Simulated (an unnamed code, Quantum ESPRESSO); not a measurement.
# Complex bands of TiO2, fluorite type, lattice constant set to 4.757 Å, part 2 of 4

Wanted: the complex band structure of TiO2, fluorite type, lattice constant set to 4.757 Å, as for a tunnel barrier.

Quantum ESPRESSO 7.5; plane-wave DFT, LDA, GBRV ultrasoft pseudopotentials; cross-check by the unnamed code with PAW datasets.

So far. Step 2 (SCF with pw.x): The run needed 31 iterations to bring the estimated error under 1e-09 Ry.

The structure was built from a prototype and need not be the compound's stable phase.

## Step 3: Complex bands with pwcond.x

Level of this step: complex band structure by pwcond; plane-wave DFT, LDA, GBRV ultrasoft pseudopotentials (Quantum ESPRESSO).

ikind = 0 solves one period of the crystal for all kz, real and complex, at each energy and k across. ewind and epsproj trim the two-dimensional plane-wave basis; nz1 sets the subslabs.

The input, cbs.in:

```
&inputcond
  outdir = './out'
  prefixl = 'scf'
  band_file = 'cbs'
  ikind = 0
  ewind = 4.0
  epsproj = 1e-05
  nz1 = 7
  energy0 = 7.44
  denergy = -0.24
/
4
  0.00000000 0.00000000 1.00000000
  0.50000000 0.00000000 1.00000000
  0.50000000 0.50000000 1.00000000
  0.25000000 0.00000000 1.00000000
40
```

Started as:

```console
> OMP_NUM_THREADS=1 mpirun -n 2 pwcond.x -in cbs.in > cbs.out
```

Log:

```text
[banner, memory and clock lines left out]
Program PWCOND v.7.5 starts

          URL

     ./out/scf.save/

     IMPORTANT: XC functional enforced from input :
     Exchange-correlation= PZ
                           (   1   1   0   0   0   0   0)
     Any further DFT definition will be discarded
     Please, verify this is what you really want

     Check: negative core charge=   -0.000008

     negative rho (up, down):  2.899E-03 0.000E+00
     Reading collected, re-writing distributed wavefunctions

===== INPUT FILE containing the left lead =====

     GEOMETRY:

     lattice parameter (alat)  =       6.3565  a.u.
     the volume                =     363.2169 (a.u.)^3
     the cross section         =      40.4049 (a.u.)^2
     l of the unit cell        =       1.4142 (alat)
     number of atoms/cell      =            6
     number of atomic types    =            2

     crystal axes: (cart. coord. in units of alat)
               a(1) = (  1.0000  0.0000  0.0000 )
               a(2) = (  0.0000  1.0000  0.0000 )
               a(3) = (  0.0000  0.0000  1.4142 )

   Cartesian axes

     site n.     atom                  positions (alat units)
          1        Ti     tau(  1)=(  0.0000  0.0000  1.4142  )
          2        O      tau(  2)=(  0.5000  0.0000  0.3536  )
          3        O      tau(  3)=(  0.0000  0.5000  0.3536  )
          4        Ti     tau(  4)=(  0.5000  0.5000  0.7071  )
          5        O      tau(  5)=(  0.5000  0.0000  1.0607  )
          6        O      tau(  6)=(  0.0000  0.5000  1.0607  )

     nr1s                      =           25
     nr2s                      =           25
     nr3s                      =           40
     nr1sx                     =           25
     nr2sx                     =           25
     nr3sx                     =           40
     nr1                       =           30
     nr2                       =           30
     nr3                       =           45
     nr1x                      =           30
     nr2x                      =           30
     nr3x                      =           45

 _______________________________
  Radii of nonlocal spheres:

     type       ibeta     ang. mom.          radius (alat units)
       Ti         1         0                    0.2877
       Ti         2         0                    0.2877
       Ti         3         1                    0.2877
       Ti         4         1                    0.2877
       Ti         5         2                    0.2877
       Ti         6         2                    0.2877
       O          1         0                    0.1971
       O          2         0                    0.1971
       O          3         1                    0.1971
       O          4         1                    0.1971
       O          5         2                    0.1971
----- General information -----

----- Complex band structure calculation -----

     nrx                       =           25
     nry                       =           25
     nz1                       =            7

     energy0               =         7.4E+00
     denergy               =        -2.4E-01
     nenergy               =         40
     ecut2d                =         4.0E+01
     ewind                 =         4.0E+00
     epsproj               =         1.0E-05

     number of k_|| points=    4
                       cryst. coord.
        k(    1) = (   0.0000000   0.0000000), wk =   0.2500000
        k(    2) = (   0.5000000   0.0000000), wk =   0.2500000
        k(    3) = (   0.5000000   0.5000000), wk =   0.2500000
        k(    4) = (   0.2500000   0.0000000), wk =   0.2500000
----- Information about left lead -----

     nocros                   =           18
     noins                    =           70
     norb                     =          106
     norbf                    =          106
     nrz                      =           40

      iorb      type   ibeta   ang. mom.   m       position (alat)
        1        1       1        0        1   taunew(   1)=(  0.0000  0.0000  0.0000)
        2        1       2        0        1   taunew(   2)=(  0.0000  0.0000  0.0000)
        3        1       3        1        1   taunew(   3)=(  0.0000  0.0000  0.0000)
        4        1       3        1        2   taunew(   4)=(  0.0000  0.0000  0.0000)
        5        1       3        1        3   taunew(   5)=(  0.0000  0.0000  0.0000)
        6        1       4        1        1   taunew(   6)=(  0.0000  0.0000  0.0000)
        7        1       4        1        2   taunew(   7)=(  0.0000  0.0000  0.0000)
        8        1       4        1        3   taunew(   8)=(  0.0000  0.0000  0.0000)
        9        1       5        2        1   taunew(   9)=(  0.0000  0.0000  0.0000)
       10        1       5        2        2   taunew(  10)=(  0.0000  0.0000  0.0000)
       11        1       5        2        3   taunew(  11)=(  0.0000  0.0000  0.0000)
       12        1       5        2        4   taunew(  12)=(  0.0000  0.0000  0.0000)
       13        1       5        2        5   taunew(  13)=(  0.0000  0.0000  0.0000)
       14        1       6        2        1   taunew(  14)=(  0.0000  0.0000  0.0000)
       15        1       6        2        2   taunew(  15)=(  0.0000  0.0000  0.0000)
       16        1       6        2        3   taunew(  16)=(  0.0000  0.0000  0.0000)
       17        1       6        2        4   taunew(  17)=(  0.0000  0.0000  0.0000)
       18        1       6        2        5   taunew(  18)=(  0.0000  0.0000  0.0000)
       19        2       1        0        1   taunew(  19)=(  0.5000  0.0000  0.3536)
       20        2       2        0        1   taunew(  20)=(  0.5000  0.0000  0.3536)
       21        2       3        1        1   taunew(  21)=(  0.5000  0.0000  0.3536)
       22        2       3        1        2   taunew(  22)=(  0.5000  0.0000  0.3536)
       23        2       3        1        3   taunew(  23)=(  0.5000  0.0000  0.3536)
       24        2       4        1        1   taunew(  24)=(  0.5000  0.0000  0.3536)
       25        2       4        1        2   taunew(  25)=(  0.5000  0.0000  0.3536)
       26        2       4        1        3   taunew(  26)=(  0.5000  0.0000  0.3536)
       27        2       5        2        1   taunew(  27)=(  0.5000  0.0000  0.3536)
       28        2       5        2        2   taunew(  28)=(  0.5000  0.0000  0.3536)
       29        2       5        2        3   taunew(  29)=(  0.5000  0.0000  0.3536)
       30        2       5        2        4   taunew(  30)=(  0.5000  0.0000  0.3536)
       31        2       5        2        5   taunew(  31)=(  0.5000  0.0000  0.3536)
       32        2       1        0        1   taunew(  32)=(  0.0000  0.5000  0.3536)
       33        2       2        0        1   taunew(  33)=(  0.0000  0.5000  0.3536)
       34        2       3        1        1   taunew(  34)=(  0.0000  0.5000  0.3536)
       35        2       3        1        2   taunew(  35)=(  0.0000  0.5000  0.3536)
       36        2       3        1        3   taunew(  36)=(  0.0000  0.5000  0.3536)
       37        2       4        1        1   taunew(  37)=(  0.0000  0.5000  0.3536)
       38        2       4        1        2   taunew(  38)=(  0.0000  0.5000  0.3536)
       39        2       4        1        3   taunew(  39)=(  0.0000  0.5000  0.3536)
       40        2       5        2        1   taunew(  40)=(  0.0000  0.5000  0.3536)
       41        2       5        2        2   taunew(  41)=(  0.0000  0.5000  0.3536)
       42        2       5        2        3   taunew(  42)=(  0.0000  0.5000  0.3536)
       43        2       5        2        4   taunew(  43)=(  0.0000  0.5000  0.3536)
       44        2       5        2        5   taunew(  44)=(  0.0000  0.5000  0.3536)
       45        1       1        0        1   taunew(  45)=(  0.5000  0.5000  0.7071)
       46        1       2        0        1   taunew(  46)=(  0.5000  0.5000  0.7071)
       47        1       3        1        1   taunew(  47)=(  0.5000  0.5000  0.7071)
       48        1       3        1        2   taunew(  48)=(  0.5000  0.5000  0.7071)
       49        1       3        1        3   taunew(  49)=(  0.5000  0.5000  0.7071)
       50        1       4        1        1   taunew(  50)=(  0.5000  0.5000  0.7071)
       51        1       4        1        2   taunew(  51)=(  0.5000  0.5000  0.7071)
       52        1       4        1        3   taunew(  52)=(  0.5000  0.5000  0.7071)
       53        1       5        2        1   taunew(  53)=(  0.5000  0.5000  0.7071)
       54        1       5        2        2   taunew(  54)=(  0.5000  0.5000  0.7071)
       55        1       5        2        3   taunew(  55)=(  0.5000  0.5000  0.7071)
       56        1       5        2        4   taunew(  56)=(  0.5000  0.5000  0.7071)
       57        1       5        2        5   taunew(  57)=(  0.5000  0.5000  0.7071)
       58        1       6        2        1   taunew(  58)=(  0.5000  0.5000  0.7071)
       59        1       6        2        2   taunew(  59)=(  0.5000  0.5000  0.7071)
       60        1       6        2        3   taunew(  60)=(  0.5000  0.5000  0.7071)
       61        1       6        2        4   taunew(  61)=(  0.5000  0.5000  0.7071)
       62        1       6        2        5   taunew(  62)=(  0.5000  0.5000  0.7071)
       63        2       1        0        1   taunew(  63)=(  0.5000  0.0000  1.0607)
       64        2       2        0        1   taunew(  64)=(  0.5000  0.0000  1.0607)
       65        2       3        1        1   taunew(  65)=(  0.5000  0.0000  1.0607)
       66        2       3        1        2   taunew(  66)=(  0.5000  0.0000  1.0607)
       67        2       3        1        3   taunew(  67)=(  0.5000  0.0000  1.0607)
       68        2       4        1        1   taunew(  68)=(  0.5000  0.0000  1.0607)
       69        2       4        1        2   taunew(  69)=(  0.5000  0.0000  1.0607)
       70        2       4        1        3   taunew(  70)=(  0.5000  0.0000  1.0607)
       71        2       5        2        1   taunew(  71)=(  0.5000  0.0000  1.0607)
       72        2       5        2        2   taunew(  72)=(  0.5000  0.0000  1.0607)
       73        2       5        2        3   taunew(  73)=(  0.5000  0.0000  1.0607)
       74        2       5        2        4   taunew(  74)=(  0.5000  0.0000  1.0607)
       75        2       5        2        5   taunew(  75)=(  0.5000  0.0000  1.0607)
       76        2       1        0        1   taunew(  76)=(  0.0000  0.5000  1.0607)
       77        2       2        0        1   taunew(  77)=(  0.0000  0.5000  1.0607)
       78        2       3        1        1   taunew(  78)=(  0.0000  0.5000  1.0607)
       79        2       3        1        2   taunew(  79)=(  0.0000  0.5000  1.0607)
       80        2       3        1        3   taunew(  80)=(  0.0000  0.5000  1.0607)
       81        2       4        1        1   taunew(  81)=(  0.0000  0.5000  1.0607)
       82        2       4        1        2   taunew(  82)=(  0.0000  0.5000  1.0607)
       83        2       4        1        3   taunew(  83)=(  0.0000  0.5000  1.0607)
       84        2       5        2        1   taunew(  84)=(  0.0000  0.5000  1.0607)
       85        2       5        2        2   taunew(  85)=(  0.0000  0.5000  1.0607)
       86        2       5        2        3   taunew(  86)=(  0.0000  0.5000  1.0607)
       87        2       5        2        4   taunew(  87)=(  0.0000  0.5000  1.0607)
       88        2       5        2        5   taunew(  88)=(  0.0000  0.5000  1.0607)
       89        1       1        0        1   taunew(  89)=(  0.0000  0.0000  1.4142)
       90        1       2        0        1   taunew(  90)=(  0.0000  0.0000  1.4142)
       91        1       3        1        1   taunew(  91)=(  0.0000  0.0000  1.4142)
       92        1       3        1        2   taunew(  92)=(  0.0000  0.0000  1.4142)
       93        1       3        1        3   taunew(  93)=(  0.0000  0.0000  1.4142)
       94        1       4        1        1   taunew(  94)=(  0.0000  0.0000  1.4142)
       95        1       4        1        2   taunew(  95)=(  0.0000  0.0000  1.4142)
       96        1       4        1        3   taunew(  96)=(  0.0000  0.0000  1.4142)
       97        1       5        2        1   taunew(  97)=(  0.0000  0.0000  1.4142)
       98        1       5        2        2   taunew(  98)=(  0.0000  0.0000  1.4142)
       99        1       5        2        3   taunew(  99)=(  0.0000  0.0000  1.4142)
      100        1       5        2        4   taunew( 100)=(  0.0000  0.0000  1.4142)
      101        1       5        2        5   taunew( 101)=(  0.0000  0.0000  1.4142)
      102        1       6        2        1   taunew( 102)=(  0.0000  0.0000  1.4142)
      103        1       6        2        2   taunew( 103)=(  0.0000  0.0000  1.4142)
      104        1       6        2        3   taunew( 104)=(  0.0000  0.0000  1.4142)
      105        1       6        2        4   taunew( 105)=(  0.0000  0.0000  1.4142)
      106        1       6        2        5   taunew( 106)=(  0.0000  0.0000  1.4142)
 ngper, shell number =          129          21
 ngper, n2d =          129         106
---  E-Ef =    7.4400000  k =    0.0000000   0.0000000
---  ie =          1  ik =          1
 Nchannels of the left tip =            0
 Right moving states:
   k1(2pi/a)   k2(2pi/a)   E-Ef (eV)
 Left moving states:
   k1(2pi/a)   k2(2pi/a)   E-Ef (eV)

---  E-Ef =    7.2000000  k =    0.0000000   0.0000000
---  ie =          2  ik =          1
 Nchannels of the left tip =            0
 Right moving states:
   k1(2pi/a)   k2(2pi/a)   E-Ef (eV)
 Left moving states:
   k1(2pi/a)   k2(2pi/a)   E-Ef (eV)
[... further energies and points left out ...]
---  E-Ef =   -1.6800000  k =    0.2500000   0.0000000
---  ie =         39  ik =          4
 Nchannels of the left tip =            2
 Right moving states:
   k1(2pi/a)   k2(2pi/a)   E-Ef (eV)
  -0.1924212   0.0000000  -1.6800000
  -0.2702493   0.0000000  -1.6800000
 Left moving states:
   k1(2pi/a)   k2(2pi/a)   E-Ef (eV)
   0.1924212   0.0000000  -1.6800000
   0.2702493   0.0000000  -1.6800000

---  E-Ef =   -1.9200000  k =    0.2500000   0.0000000
---  ie =         40  ik =          4
 Nchannels of the left tip =            4
 Right moving states:
   k1(2pi/a)   k2(2pi/a)   E-Ef (eV)
  -0.2277557   0.0000000  -1.9200000
  -0.3049578   0.0000000  -1.9200000
   0.3655504  -0.0000000  -1.9200000
   0.4630582   0.0000000  -1.9200000
 Left moving states:
   k1(2pi/a)   k2(2pi/a)   E-Ef (eV)
   0.2277557   0.0000000  -1.9200000
   0.3049578   0.0000000  -1.9200000
  -0.3655504  -0.0000000  -1.9200000
  -0.4630581   0.0000000  -1.9200000

Note: The following floating-point exceptions are signalling: IEEE_UNDERFLOW_FLAG IEEE_DENORMAL
Note: The following floating-point exceptions are signalling: IEEE_UNDERFLOW_FLAG IEEE_DENORMAL
```

Read from the output:

```
peak of the smallest κ at the zone centre : 0.157 Å⁻¹
energy of the peak at the zone centre     : 0.48 eV
peak of the smallest κ at (1/2, 0)        : 0.404 Å⁻¹
peak of the smallest κ at (1/2, 1/2)      : 0.477 Å⁻¹
peak of the smallest κ at (1/4, 0)        : 0.234 Å⁻¹
```

K across = (0, 0) in the cell's reciprocal vectors; values within 0.0025 1/Å of each other count once, columns are sorted by size at each energy, a dash where no further value was kept. Im kz of the slowest decaying states against energy, zero at the highest filled level of the SCF mesh:

```tsv
energy (eV)	decay 1 (Å⁻¹)	decay 2 (Å⁻¹)	decay 3 (Å⁻¹)
-1.92	0.806	1.05	1.26
-1.44	0.682	1.00	1.21
-0.96	0.36	0.951	1.16
-0.48	0.133	0.471	0.894
-0.24	0.157	0.528	0.862
0.00	0.008	0.171	0.568
0.24	0.115	0.175	0.596
0.72	0.145	0.185	0.546
1.20	0.217	0.566	0.652
1.68	0.228	0.29	0.657
2.16	0.216	0.286	0.502
2.64	0.173	0.487	0.626
2.88	0.127	0.541	0.61
3.36	0.559	0.58	0.612
3.84	0.468	0.549	0.653
4.32	0.522	0.677	1.01
4.80	0.497	0.612	0.688
5.28	0.469	0.691	0.733
5.76	0.178	0.335	0.436
6.00	0.276	0.416	0.564
6.48	0.368	0.384	0.671
6.96	0.301	0.449	0.654
7.44	0.184	0.492	0.633
```

K across = (0, 0) in the cell's reciprocal vectors. Table of Re kz of states that move upwards by energy, zero at the highest filled level of the SCF mesh:

```tsv
energy (eV)	channel 1 (Å⁻¹)	channel 2 (Å⁻¹)	channel 3 (Å⁻¹)	channel 4 (Å⁻¹)	channel 5 (Å⁻¹)
-1.92	-0.413	-0.256	0.238	0.238	-
-1.44	-0.342	-0.175	0.470	0.470	-
-1.20	-0.304	-0.126	0.603	0.603	-
-0.72	-0.224	-	-	-	-
-0.48	-0.178	-	-	-	-
0.00	-	-	-	-	-
0.24	-	-	-	-	-
0.72	-	-	-	-	-
0.96	-	-	-	-	-
1.44	-0.637	0.238	-	-	-
1.92	0.373	0.548	-	-	-
2.16	-	-	-	-	-
2.64	-	-	-	-	-
2.88	-	-	-	-	-
3.36	0.157	-	-	-	-
3.60	0.231	-	-	-	-
4.08	0.368	-	-	-	-
4.56	-0.658	-0.658	0.518	-	-
4.80	-0.519	-0.518	0.606	-	-
5.28	-0.474	-0.290	-0.290	-	-
5.52	-0.256	-0.145	-0.144	-	-
6.00	-	-	-	-	-
6.24	-	-	-	-	-
6.72	-	-	-	-	-
6.96	-	-	-	-	-
7.44	-	-	-	-	-
```

K across = (1/2, 0) in the cell's reciprocal vectors; values within 0.0025 1/Å of each other count once, columns are sorted by size at each energy, a dash where no further value was kept. Im kz of the slowest decaying states against energy, zero at the highest filled level of the SCF mesh:

```tsv
energy (eV)	decay 1 (Å⁻¹)	decay 2 (Å⁻¹)	decay 3 (Å⁻¹)
-1.92	0.32	0.416	0.419
-1.68	0.355	0.468	0.471
-1.20	0.059	0.063	0.398
-0.96	0.208	0.41	0.569
-0.72	0.284	0.416	0.589
-0.24	0.387	0.413	0.613
0.00	0.404	0.427	0.617
0.24	0.388	0.462	0.616
0.72	0.333	0.511	0.603
0.96	0.286	0.499	0.612
1.20	0.213	0.436	0.537
1.68	0.431	0.701	1.83
1.92	0.47	0.731	1.81
2.16	0.475	0.757	1.80
2.64	0.293	0.432	0.798
2.88	0.348	0.375	0.812
3.36	0.413	0.579	0.834
3.60	0.429	0.629	0.841
3.84	0.437	0.664	0.847
4.32	0.413	0.712	0.852
4.56	0.368	0.728	0.853
4.80	0.26	0.742	0.853
5.28	0.171	0.303	0.762
5.52	0.3	0.51	0.771
5.76	0.383	0.643	0.778
6.24	0.492	0.797	0.828
6.48	0.528	0.809	0.821
6.72	0.553	0.814	0.825
7.20	0.576	0.798	0.866
7.44	0.576	0.789	0.891
```

K across = (1/2, 1/2) in the cell's reciprocal vectors; values within 0.0025 1/Å of each other count once, columns are sorted by size at each energy, a dash where no further value was kept. The Im kz of the slowest decaying states by energy, zero at the highest filled level of the SCF mesh:

```tsv
energy (eV)	decay 1 (Å⁻¹)	decay 2 (Å⁻¹)	decay 3 (Å⁻¹)
-1.92	0.266	0.317	0.328
-1.44	0.445	0.503	0.56
-0.96	0.488	0.491	0.563
-0.48	0.339	0.353	0.555
-0.24	0.076	0.547	0.734
0.00	0.027	0.536	0.791
0.24	0.352	0.369	0.522
0.72	0.477	0.541	0.548
1.20	0.398	0.626	0.631
1.68	0.205	0.212	0.582
2.16	0.69	0.693	0.727
2.64	0.397	0.401	0.687
2.88	0.477	0.48	0.676
3.36	0.589	0.632	-
3.84	0.532	0.673	-
4.32	0.125	0.744	0.747
4.80	0.317	0.491	0.818
5.28	0.411	0.68	0.898
5.76	0.467	0.788	0.91
6.00	0.488	0.829	0.915
6.48	0.519	0.896	0.921
6.96	0.54	0.924	0.949
7.44	0.554	0.923	0.993
```

K across = (1/4, 0) in the cell's reciprocal vectors; values within 0.0025 1/Å of each other count once, columns are sorted by size at each energy, a dash where no further value was kept. Table of Im kz of the slowest decaying states by energy, zero at the highest filled level of the SCF mesh:

```tsv
energy (eV)	decay 1 (Å⁻¹)	decay 2 (Å⁻¹)	decay 3 (Å⁻¹)
-1.92	0.227	0.761	1.51
-1.44	0.309	0.56	0.829
-0.96	0.395	0.64	0.847
-0.48	0.164	0.431	0.675
-0.24	0.132	0.195	0.438
0.00	0.184	0.217	0.437
0.24	0.219	0.23	0.429
0.72	0.227	0.264	0.386
1.20	0.146	0.273	0.28
1.68	0.233	0.587	0.593
2.16	0.249	0.379	0.404
2.64	0.333	0.404	0.512
2.88	0.302	0.444	0.535
3.36	0.263	0.485	0.641
3.84	0.056	0.471	0.569
4.32	0.321	0.685	0.694
4.80	0.018	0.685	0.766
5.28	0.152	0.687	0.796
5.76	0.355	0.433	0.678
6.00	0.431	0.527	0.661
6.48	0.522	0.581	0.719
6.96	0.504	0.576	0.766
7.44	0.446	0.612	0.744
```

(Part 2 of 4 ends here.)

[Logs are printed without paths, hosts, clocks, repeated set-up lines and the standing remarks that a program may print on its own settings, such as how far it seeks lower states.]

[Hosts, paths, dates, database ids (printed as entryN), source tags and the programs' standing remarks are cut or masked in the printed files.]

[Maps of the electrostatic potential energy from the unnamed code leave out the sawtooth potential of an applied field or a dipole correction, so their vacuum need not be flat; planar profiles and work functions include it.]
